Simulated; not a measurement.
# I on Rh(111): change of the work function

How does one ordered layer of I (hcp site) change the work function of Rh(111), and what dipole does each adsorbate carry?

Method: plane-wave DFT, PBEsol, built-in PAW, in the first sound run; inputs show where later runs differ.

## 1. The structure

The cell holds 4 atoms: 4 Rh. Its edges and angles: a = 2.687 Å, b = 2.687 Å, c = 24.582 Å, α = 90.0°, β = 90.0°, γ = 60.0°. Vacuum lies along c.

## 2. The clean slab

The bare slab comes first, as the zero from which every change is counted. The two lowest layers are held at bulk places and the upper ones relax. The dipole correction removes the false field that a one-sided slab makes across the periodic vacuum, so each face gets a flat vacuum level of its own.

Contents of input.yaml:

```yaml
crystal:
  lattice:
    - [2.6870057685, 0.0, 0.0]
    - [1.3435028843, 2.3270152556, 0.0]
    - [0.0, 0.0, 24.5817930688]
  atoms:
    - { symbol: Rh, position: [0.0, 0.0, 0.3661246344] }
    - { symbol: Rh, position: [0.3333333333, 0.3333333333, 0.4553748781] }
    - { symbol: Rh, position: [0.6666666667, 0.6666666667, 0.5446251219] }
    - { symbol: Rh, position: [0.0, 0.0, 0.6338753656] }
kpoints:
  mp_grid: { grid: [13, 13, 1] }
hamiltonian:
  xc: pbesol
scf:
  occupations: { method: fermi_dirac, width: 0.1 }
  convergence: { dr2_threshold: 1.0e-08 }
efield:
  axis: 3
  dipole_correction: true
  ramp_position: 0.97
  ramp_width: 0.06
relax:
  f_tol: 0.02
  max_steps: 60
  constraints: [{ sites: [0, 1] }]
output:
  write_potential: true
  write_density: true
  volumetric_format: npy
```

Command:

```sh
dft run input.yaml --threads 4 --pin off --max-ram 6144MiB --backend cpu --events-out ev --progress --plain --runs-dir out
```

Numbers of over 12 decimals in the logs are rounded to 6 here.

What it wrote:

```text
Engine: dft, aarch64-unknown-linux-gnu
Pseudopotentials: kind: paw
Pseudopotential: Rh, paw, valence charge 17, recommended cutoff 420 eV (normal), Rh.paw
Functional definition: PBEsol
  exchange = pbesol_x
  correlation = pbesol_c
Crystal: 4 atoms, lattice volume = 153.703 Å³
Basis set: ecut = 420 eV, 3065 PW (Γ), exchange–correlation on 36×36×360 points (8 copies of the dense FFT grid, shifted against one another)
Bands: 41, of which v1, the nominal top of the filled ones, is band 34 counted from 1 (33 counted from 0)
Symmetry: 6 space group operations
k-points: 21 of 169 (time reversal used)
Non-local potential: Rh, projectors of the file, l = 0: 3, l = 1: 2, l = 2: 2, l = 3: 1
PAW form: soft (Blöchl's): semilocal exchange-correlation on the pseudo side does not see the compensation charge
PAW frozen core: Rh, regenerated for the run's functional, and the local potential with it (the file was generated under x = pbe(κ = 0.804, μ = 0.219515), c = pbe(β = 0.066725))
PAW one-centre angular grid: Rh, 590 points (default); XC on 64 Gauss nodes
Initial density: superposition of atomic densities (neutral atoms: chi_scale 0, normalization atom), corrected by the library's trained network
Initial wavefunctions: pseudopotential atomic-orbital guess
Functional: x = pbesol(κ = 0.804, μ = 0.123457), c = pbesol(β = 0.046)
SCF iter   1: F=—  HF=-25353.136275 eV  |F-HF|=—  |Δ(HF+E_count)|=         —  Δρ=7.12e-3  dr2=9.04e-2  ethr=1.77e-3  p=-0.000 e·Å  D=-1.92e-14 V/Å  ΔV_dip=0.00 eV  dr2_dipole=2.97e-8  V_vac-E_F(+/−)=5.04/5.04 eV  ⟨swp⟩=8.6  Hψ=4166  notcnv=0  defer=3
efield: sawtooth ramp at fractional position 0.9700 (set: `efield.ramp_position`, or a place that a band, a saddle search or an elastic batch's reference lends), width 0.0600; the density the first Hamiltonian is built on has a dipole p = -0.000 e·Å; the dipole correction subtracts the counter field D = -1.92e-14 V/Å, which shifts the + side's vacuum level by +0.00 eV against the − side's; the planar-averaged density in the ramp window peaks in size at 3.7e-6 e/Å³
preconditioner: auto → LDOS  [metal: Δε(μ)=0.004 eV  Ē_g=5.584 eV  σ=0.100 eV  W_gap=0.01  n_scr=18 (ndim 8)  ℏωp=18.0 eV  f_vac=0.588  D(μ)=6.70/eV (n_scr^D=62)  β→1.0]
SCF iter   2: F=—  HF=-25353.137676 eV  |F-HF|=—  |Δ(HF+E_count)|=   1.40e-3  Δρ=6.95e-3  dr2=6.24e-2  ethr=1.33e-4  p=-0.000 e·Å  D=-4.46e-5 V/Å  ΔV_dip=0.00 eV  dr2_dipole=1.54e-8  V_vac-E_F(+/−)=5.33/5.33 eV  ⟨swp⟩=2.8  Hψ=2155  notcnv=0  defer=4
SCF iter   3: F=—  HF=-25353.120769 eV  |F-HF|=—  |Δ(HF+E_count)|=   1.69e-2  Δρ=7.93e-4  dr2=1.88e-3  ethr=9.17e-5  p=-0.000 e·Å  D=-1.59e-5 V/Å  ΔV_dip=0.00 eV  dr2_dipole=1.02e-8  V_vac-E_F(+/−)=5.30/5.30 eV  ⟨swp⟩=2.5  Hψ=1674  notcnv=0  defer=4
SCF iter   4: F=—  HF=-25353.120868 eV  |F-HF|=—  |Δ(HF+E_count)|=   9.91e-5  Δρ=2.61e-4  dr2=5.57e-4  ethr=2.77e-6  p=-0.000 e·Å  D=-4.18e-6 V/Å  ΔV_dip=0.00 eV  dr2_dipole=6.94e-10  V_vac-E_F(+/−)=5.32/5.32 eV  ⟨swp⟩=2.2  Hψ=1312  notcnv=0  defer=4
SCF iter   5: F=—  HF=-25353.120820 eV  |F-HF|=—  |Δ(HF+E_count)|=   4.78e-5  Δρ=1.01e-4  dr2=1.42e-5  ethr=8.20e-7  p=-0.000 e·Å  D=-2.76e-6 V/Å  ΔV_dip=0.00 eV  dr2_dipole=1.10e-10  V_vac-E_F(+/−)=5.33/5.33 eV  ⟨swp⟩=2.1  Hψ=1186  notcnv=0  defer=4
SCF iter   6: F=—  HF=-25353.120808 eV  |F-HF|=—  |Δ(HF+E_count)|=   1.21e-5  Δρ=3.79e-5  dr2=3.73e-6  ethr=2.08e-8  p=-0.000 e·Å  D=-1.68e-6 V/Å  ΔV_dip=0.00 eV  dr2_dipole=8.72e-12  V_vac-E_F(+/−)=5.33/5.33 eV  ⟨swp⟩=3.1  Hψ=1789  notcnv=0  defer=4
SCF iter   7: F=—  HF=-25353.120805 eV  |F-HF|=—  |Δ(HF+E_count)|=   3.29e-6  Δρ=1.44e-5  dr2=2.89e-7  ethr=5.49e-9  p=-0.000 e·Å  D=-9.60e-7 V/Å  ΔV_dip=0.00 eV  dr2_dipole=3.00e-14  V_vac-E_F(+/−)=5.33/5.33 eV  ⟨swp⟩=2.3  Hψ=1343  notcnv=0  defer=4
SCF iter   8: F=—  HF=-25353.120805 eV  |F-HF|=—  |Δ(HF+E_count)|=   2.74e-8  Δρ=2.53e-6  dr2=1.22e-8  ethr=4.26e-10  p=-0.000 e·Å  D=-4.63e-7 V/Å  ΔV_dip=0.00 eV  dr2_dipole=1.46e-13  V_vac-E_F(+/−)=5.33/5.33 eV  ⟨swp⟩=2.9  Hψ=1892  notcnv=0  defer=4
SCF iter   9: F=-25353.120805 eV  HF=-25353.120805 eV  |F-HF|=1.96e-9  |Δ(HF+E_count)|=   2.89e-8  Δρ=9.26e-7  dr2=2.12e-9  ethr=1.47e-11  p=-0.000 e·Å  D=-2.65e-7 V/Å  ΔV_dip=0.00 eV  dr2_dipole=1.26e-13  V_vac-E_F(+/−)=5.33/5.33 eV  ⟨swp⟩=10.0  Hψ=6214  notcnv=0
SCF 1 converged in 9 iterations: F = -25353.120805 eV  dr2 = 2.12e-9
  greatest PAW one-centre occupation: 1.000 electrons in one spin orbital (limit 2), on the Rh atom at site 1 (counted from 0), in its partial waves of l = 0
relax step   1: F+E_penalty+E_count = -25353.12080481 eV  Δ(F+E_penalty+E_count) = +0.000e0 eV  max|allowed force component| = 4.718e-1 eV/Å  Δτ_max = 0.0000 Å  (9 SCF iters, accepted)
Initial density: handed on by an earlier stage of this run
Initial wavefunctions: those handed on with the density
SCF iter   1: F=—  HF=-25353.199501 eV  |F-HF|=—  |Δ(HF+E_count)|=         —  Δρ=2.03e-2  dr2=3.63e0  ethr=3.10e-3  p=0.000 e·Å  D=1.07e-7 V/Å  ΔV_dip=-0.00 eV  dr2_dipole=1.20e0  V_vac-E_F(+/−)=5.30/5.30 eV  ⟨swp⟩=5.3  Hψ=2522  notcnv=0  defer=1
efield: sawtooth ramp at fractional position 0.9700 (set: `efield.ramp_position`, or a place that a band, a saddle search or an elastic batch's reference lends), width 0.0600; the density the first Hamiltonian is built on has a dipole p = 0.000 e·Å; the dipole correction subtracts the counter field D = 1.07e-7 V/Å, which shifts the + side's vacuum level by -0.00 eV against the − side's; the planar-averaged density in the ramp window peaks in size at 7.7e-6 e/Å³
preconditioner: auto → LDOS  [metal: Δε(μ)=0.008 eV  Ē_g=5.758 eV  σ=0.100 eV  W_gap=0.02  n_scr=18 (ndim 8)  ℏωp=18.0 eV  f_vac=0.597  D(μ)=6.62/eV (n_scr^D=50)  β→1.0]
SCF iter   2: F=—  HF=-25353.154724 eV  |F-HF|=—  |Δ(HF+E_count)|=   4.48e-2  Δρ=7.26e-3  dr2=1.25e-1  ethr=3.10e-3  p=-0.002 e·Å  D=-1.93e-3 V/Å  ΔV_dip=0.05 eV  dr2_dipole=1.54e-2  V_vac-E_F(+/−)=5.39/5.34 eV  ⟨swp⟩=2.0  Hψ=1129  notcnv=0  defer=3
SCF iter   3: F=—  HF=-25353.142656 eV  |F-HF|=—  |Δ(HF+E_count)|=   1.21e-2  Δρ=4.88e-3  dr2=5.75e-2  ethr=1.84e-4  p=0.005 e·Å  D=5.54e-3 V/Å  ΔV_dip=-0.14 eV  dr2_dipole=9.26e-3  V_vac-E_F(+/−)=5.18/5.32 eV  ⟨swp⟩=3.2  Hψ=2019  notcnv=0  defer=4
SCF iter   4: F=—  HF=-25353.133394 eV  |F-HF|=—  |Δ(HF+E_count)|=   9.26e-3  Δρ=8.17e-4  dr2=3.01e-3  ethr=8.46e-5  p=0.002 e·Å  D=1.81e-3 V/Å  ΔV_dip=-0.04 eV  dr2_dipole=7.97e-6  V_vac-E_F(+/−)=5.29/5.33 eV  ⟨swp⟩=2.0  Hψ=1370  notcnv=0  defer=4
[...]
SCF iter   4: F=—  HF=-25353.146451 eV  |F-HF|=—  |Δ(HF+E_count)|=   1.29e-3  Δρ=2.75e-4  dr2=4.61e-4  ethr=1.11e-5  p=0.001 e·Å  D=9.66e-4 V/Å  ΔV_dip=-0.02 eV  dr2_dipole=1.93e-5  V_vac-E_F(+/−)=5.30/5.32 eV  ⟨swp⟩=2.0  Hψ=1257  notcnv=0  defer=4
SCF iter   5: F=—  HF=-25353.146424 eV  |F-HF|=—  |Δ(HF+E_count)|=   2.72e-5  Δρ=1.35e-4  dr2=7.29e-5  ethr=5.89e-7  p=0.001 e·Å  D=1.04e-3 V/Å  ΔV_dip=-0.03 eV  dr2_dipole=5.07e-6  V_vac-E_F(+/−)=5.30/5.33 eV  ⟨swp⟩=2.8  Hψ=1424  notcnv=0  defer=4
SCF iter   6: F=—  HF=-25353.146413 eV  |F-HF|=—  |Δ(HF+E_count)|=   1.16e-5  Δρ=4.34e-5  dr2=4.63e-6  ethr=9.30e-8  p=0.001 e·Å  D=1.07e-3 V/Å  ΔV_dip=-0.03 eV  dr2_dipole=2.82e-8  V_vac-E_F(+/−)=5.30/5.33 eV  ⟨swp⟩=2.3  Hψ=1231  notcnv=0  defer=4
SCF iter   7: F=—  HF=-25353.146416 eV  |F-HF|=—  |Δ(HF+E_count)|=   3.89e-6  Δρ=1.60e-5  dr2=5.68e-7  ethr=5.91e-9  p=0.001 e·Å  D=1.09e-3 V/Å  ΔV_dip=-0.03 eV  dr2_dipole=1.17e-9  V_vac-E_F(+/−)=5.30/5.33 eV  ⟨swp⟩=2.1  Hψ=1263  notcnv=0  defer=4
SCF iter   8: F=—  HF=-25353.146417 eV  |F-HF|=—  |Δ(HF+E_count)|=   5.62e-7  Δρ=5.24e-6  dr2=8.59e-8  ethr=7.25e-10  p=0.001 e·Å  D=1.10e-3 V/Å  ΔV_dip=-0.03 eV  dr2_dipole=9.90e-9  V_vac-E_F(+/−)=5.30/5.33 eV  ⟨swp⟩=2.1  Hψ=1214  notcnv=0  defer=4
SCF iter   9: F=-25353.146417 eV  HF=-25353.146417 eV  |F-HF|=7.00e-9  |Δ(HF+E_count)|=   1.20e-7  Δρ=1.10e-6  dr2=6.08e-9  ethr=1.28e-11  p=0.001 e·Å  D=1.10e-3 V/Å  ΔV_dip=-0.03 eV  dr2_dipole=2.18e-10  V_vac-E_F(+/−)=5.30/5.33 eV  ⟨swp⟩=8.7  Hψ=6766  notcnv=0
SCF 3 converged in 9 iterations: F = -25353.146417 eV  dr2 = 6.08e-9
relax step   3: F+E_penalty+E_count = -25353.14641713 eV  Δ(F+E_penalty+E_count) = -1.326e-2 eV  max|allowed force component| = 2.226e-2 eV/Å  Δτ_max = 0.0688 Å  (9 SCF iters, accepted)
SCF iter   1: F=—  HF=-25353.146473 eV  |F-HF|=—  |Δ(HF+E_count)|=         —  Δρ=3.32e-4  dr2=8.84e-4  ethr=9.42e-6  p=0.001 e·Å  D=1.10e-3 V/Å  ΔV_dip=-0.03 eV  dr2_dipole=2.95e-4  V_vac-E_F(+/−)=5.30/5.33 eV  ⟨swp⟩=2.0  Hψ=1382  notcnv=0  defer=4
efield: sawtooth ramp at fractional position 0.9700 (set: `efield.ramp_position`, or a place that a band, a saddle search or an elastic batch's reference lends), width 0.0600; the density the first Hamiltonian is built on has a dipole p = 0.001 e·Å; the dipole correction subtracts the counter field D = 1.10e-3 V/Å, which shifts the + side's vacuum level by -0.03 eV against the − side's; the planar-averaged density in the ramp window peaks in size at 1.5e-6 e/Å³
preconditioner: auto → LDOS  [metal: Δε(μ)=0.006 eV  Ē_g=5.703 eV  σ=0.100 eV  W_gap=0.02  n_scr=18 (ndim 8)  ℏωp=18.0 eV  f_vac=0.592  D(μ)=6.64/eV (n_scr^D=50)  β→1.0]
SCF iter   2: F=—  HF=-25353.146462 eV  |F-HF|=—  |Δ(HF+E_count)|=   1.13e-5  Δρ=1.21e-4  dr2=3.12e-5  ethr=1.30e-6  p=0.001 e·Å  D=1.10e-3 V/Å  ΔV_dip=-0.03 eV  dr2_dipole=3.49e-6  V_vac-E_F(+/−)=5.30/5.33 eV  ⟨swp⟩=1.1  Hψ=1031  notcnv=0  defer=4
SCF iter   3: F=—  HF=-25353.146446 eV  |F-HF|=—  |Δ(HF+E_count)|=   1.60e-5  Δρ=8.14e-5  dr2=1.70e-5  ethr=4.60e-8  p=0.001 e·Å  D=1.01e-3 V/Å  ΔV_dip=-0.02 eV  dr2_dipole=2.89e-6  V_vac-E_F(+/−)=5.30/5.33 eV  ⟨swp⟩=3.4  Hψ=1901  notcnv=0  defer=4
SCF iter   4: F=—  HF=-25353.146440 eV  |F-HF|=—  |Δ(HF+E_count)|=   6.12e-6  Δρ=1.29e-5  dr2=8.93e-7  ethr=2.49e-8  p=0.001 e·Å  D=1.05e-3 V/Å  ΔV_dip=-0.03 eV  dr2_dipole=2.07e-8  V_vac-E_F(+/−)=5.30/5.33 eV  ⟨swp⟩=2.1  Hψ=1240  notcnv=0  defer=4
SCF iter   5: F=—  HF=-25353.146447 eV  |F-HF|=—  |Δ(HF+E_count)|=   7.45e-6  Δρ=6.46e-6  dr2=1.78e-7  ethr=1.31e-9  p=0.001 e·Å  D=1.05e-3 V/Å  ΔV_dip=-0.03 eV  dr2_dipole=8.16e-9  V_vac-E_F(+/−)=5.30/5.33 eV  ⟨swp⟩=2.5  Hψ=1393  notcnv=0  defer=4
SCF iter   6: F=—  HF=-25353.146447 eV  |F-HF|=—  |Δ(HF+E_count)|=   9.15e-8  Δρ=1.93e-6  dr2=1.11e-8  ethr=2.61e-10  p=0.001 e·Å  D=1.05e-3 V/Å  ΔV_dip=-0.03 eV  dr2_dipole=2.96e-10  V_vac-E_F(+/−)=5.30/5.33 eV  ⟨swp⟩=1.7  Hψ=1074  notcnv=0  defer=4
SCF iter   7: F=-25353.146447 eV  HF=-25353.146447 eV  |F-HF|=7.93e-9  |Δ(HF+E_count)|=   1.98e-8  Δρ=6.89e-7  dr2=9.15e-10  ethr=1.47e-11  p=0.001 e·Å  D=1.05e-3 V/Å  ΔV_dip=-0.03 eV  dr2_dipole=8.27e-13  V_vac-E_F(+/−)=5.30/5.33 eV  ⟨swp⟩=9.9  Hψ=6105  notcnv=0
SCF 4 converged in 7 iterations: F = -25353.146447 eV  dr2 = 9.15e-10
relax step   4: F+E_penalty+E_count = -25353.14644712 eV  Δ(F+E_penalty+E_count) = -2.998e-5 eV  max|allowed force component| = 2.448e-3 eV/Å  Δτ_max = 0.0032 Å  (7 SCF iters, accepted)
NSCF: frozen V_eff on 21 k-points
the band table was solved once a step of the walk had ended and its energy, with any forces and stress, was formed, with the checks that follow a solve (4235 applications of the Hamiltonian). They found nothing against the state; the energy, forces and stress were not computed again (output.eigenvalues in the input reference)
WARN: The output density's exchange-correlation potential varies sharply where the density is thin. Do not read a vacuum level from v_tot or v_xc, or from such a field of the output density. On a cell that repeats whose density bears no net charge and no dipole along the vacuum's axis use v_es (v_loc + v_h of the components); under efield.dipole_correction with no amplitude use v_es + v_field, which holds any externa [...]
SCF converged after 7 iterations
Free energy (F): -25353.146447 eV
Harris-Foulkes:  -25353.146447 eV  (|F-HF|=7.93e-9)
Internal energy: -25352.928099 eV  (E = F + TS)
E sigma→0 (E₀):  -25353.037273 eV
Entropy (-TS):   -0.218348 eV (-54.587 meV/atom)
Fermi energy:    4.560142 eV
Dipole field:    D = 0.001053 V/Å  (p = 0.000894 e·Å, saw-weighted, corrected)
Work function:   Φ+ = 5.3001 eV   Φ− = 5.3260 eV
Levels:          The Fermi level and band energies are counted from a zero that moves with the ramp; work functions are not
--- Per-component energies (eV) ---
  E_band       = -1538.094081
  E_kinetic    = 2289.719614
  E_local      = -124359.464933  (includes V_loc(G=0)·N_el)
  E_nonlocal   = 1428.517707
  E_hartree    = 60649.455255
  E_xc         = -879.303420
  E_vxc        = -1107.619430  (∫ρ·V_xc dr)
  E_paw        = -14096.319006  (= ΣΔE_a)
  E_vpaw       = -1088.160776  (= ΣTr[D̂ρ^β])
  E_aug_tail   = 0.003235  (compensation charges beyond the density's cutoff)
  E_efield     = 0.000000  (sawtooth field / dipole correction)
  E_vefield    = 0.002879  (∫n·V_field dr)
  E_ewald      = 49613.358651
  E_core_change = 1.104799  (= ΣΔE_core)
  E_smearing   = -0.218348  (= −TS)
  E_closure    = -0.000000  (closes the sum)
  Σ components = -25353.146447   (vs F -25353.146447, Δ=0.00e0)
--- Forces (eV/Å), atoms counted from 1 ---
  atom   1  Rh    -0.00000000     0.00000000     0.41346453
  atom   2  Rh     0.00000000    -0.00000000    -0.41226751
  atom   3  Rh    -0.00000000     0.00000000    -0.00244765
  atom   4  Rh     0.00000000     0.00000000     0.00126527
  max |Σ_I F_I| component: 1.46e-5 eV/Å
--- Band table (eV; the first three rows and the last of 21) ---
  k-point 0: bands = [... 30 lower, 2.6069, 3.5155, 3.5155, 3.8179, 3.8179, 4.5688, 4.5688, 4.6813, ... 3 higher]
  k-point 1: bands = [... 30 lower, 2.4382, 3.4036, 3.4068, 3.7511, 3.8612, 4.0349, 4.3931, 4.5662, ... 3 higher]
  k-point 2: bands = [... 30 lower, 2.7290, 3.0280, 3.2509, 3.3234, 3.6429, 3.8904, 4.5597, 4.8549, ... 3 higher]
  k-point 20: bands = [... 30 lower, 3.5306, 3.5903, 4.3149, 4.7434, 4.8396, 5.0106, 10.3378, 11.1950, ... 3 higher]
--- Relaxed structure (4 steps of the walk, 4 accepted, 0 SCFs on fresh bases) ---
  F+E_penalty+E_count = -25353.14644712 eV   max|allowed force component| = 2.448e-3 eV/Å
  atoms:
    - { symbol: Rh, position: [0.0, 0.0, 0.3661246344] }
    - { symbol: Rh, position: [0.333333, 0.333333, 0.455375] }
    - { symbol: Rh, position: [0.666667, 0.666667, 0.542432] }
    - { symbol: Rh, position: [0, 0, 0.629525] }
```

It took 12 s on 4 threads of Arm Neoverse V2, shared host; peak memory 0.47 GiB.

Relaxation path:

| step | energy less that of the first step (eV) | largest force component (eV/Å) |
| --- | --- | --- |
| 1 | 0.0000 | 0.4718 |
| 2 | -0.0124 | 0.4129 |
| 3 | -0.0256 | 0.0223 |
| 4 | -0.0256 | 0.0024 |

The run keeps the 6 symmetry operations that it works with, so distortions that break them were not tested.

The atoms that moved most (Å):

| atom | dx | dy | dz | length |
| --- | --- | --- | --- | --- |
| Rh4 | 0.000 | 0.000 | -0.107 | 0.107 |
| Rh3 | 0.000 | 0.000 | -0.054 | 0.054 |

Final coordinates:

```xyz
4
Lattice="2.6870 0.0000 0.0000 1.3435 2.3270 0.0000 0.0000 0.0000 24.5818" Properties=species:S:1:pos:R:3
Rh    0.0000    0.0000    9.0000
Rh    1.3435    0.7757   11.1939
Rh    2.6870    1.5513   13.3340
Rh    0.0000    0.0000   15.4749
```

Numbers from this step:

```
energy at zero smearing        : -25353.0373 eV
work function, upper face      : 5.300 eV
work function, lower face      : 5.326 eV
dipole along the normal        : 8.94e-4 e·Å
step between the vacuum levels : -0.02588 eV
```

Running mean over 2.194 Å of the planar mean; the ramp of the sawtooth is left out. The electron's electrostatic potential energy less the Fermi level by z:

z (Å), electron's electrostatic potential energy less the Fermi level (eV) and a bar from the least value:
```
      3.5        5.3 ##############################
      4.0        5.3 ##############################
      4.5        5.3 ##############################
      5.0        5.3 ##############################
      5.5        5.3 ##############################
      6.0        5.3 ##############################
      6.5        5.1 ##############################
      7.0        4.3 ############################
      7.5        1.1 #######################
      8.0       -5.4 #############
      8.5      -10.9 #####
      9.0      -12.6 ##
      9.5      -12.8 ##
     10.0      -13.0 #
     10.5      -13.1 #
     11.0      -13.2 #
     11.5      -13.4 #
     12.0      -13.9 
     12.5      -13.9 
     13.0      -13.5 #
     13.5      -13.3 #
     14.0      -13.6 
     14.5      -13.7 
     15.0      -13.3 #
     15.5      -12.7 ##
     16.0      -10.8 #####
     16.5       -5.1 ##############
     17.0        1.3 ########################
     17.5        4.4 #############################
     18.0        5.1 ##############################
     18.5        5.2 ##############################
     19.0        5.3 ##############################
     19.5        5.3 ##############################
     20.0        5.3 ##############################
     20.5        5.3 ##############################
     21.0        5.3 ##############################
     21.5        5.3 ##############################
```

The relaxation took 4 steps and lowered the energy by 0.026 eV; the largest force on the free atoms ends at 0.0024 eV/Å.

The work function of the upper face is 5.30 eV.

[end of part 1 of 4]

[Logs are printed without paths, hosts, clocks, repeated set-up lines and the standing remarks that a program may print on its own settings, such as how far it seeks lower states.]

[Hosts, paths, dates, database ids (printed as entryN), source tags and the programs' standing remarks are cut or masked in the printed files.]

[Maps of the electrostatic potential energy from the program leave out the sawtooth potential of an applied field or a dipole correction, so their vacuum need not be flat; planar profiles and work functions include it.]
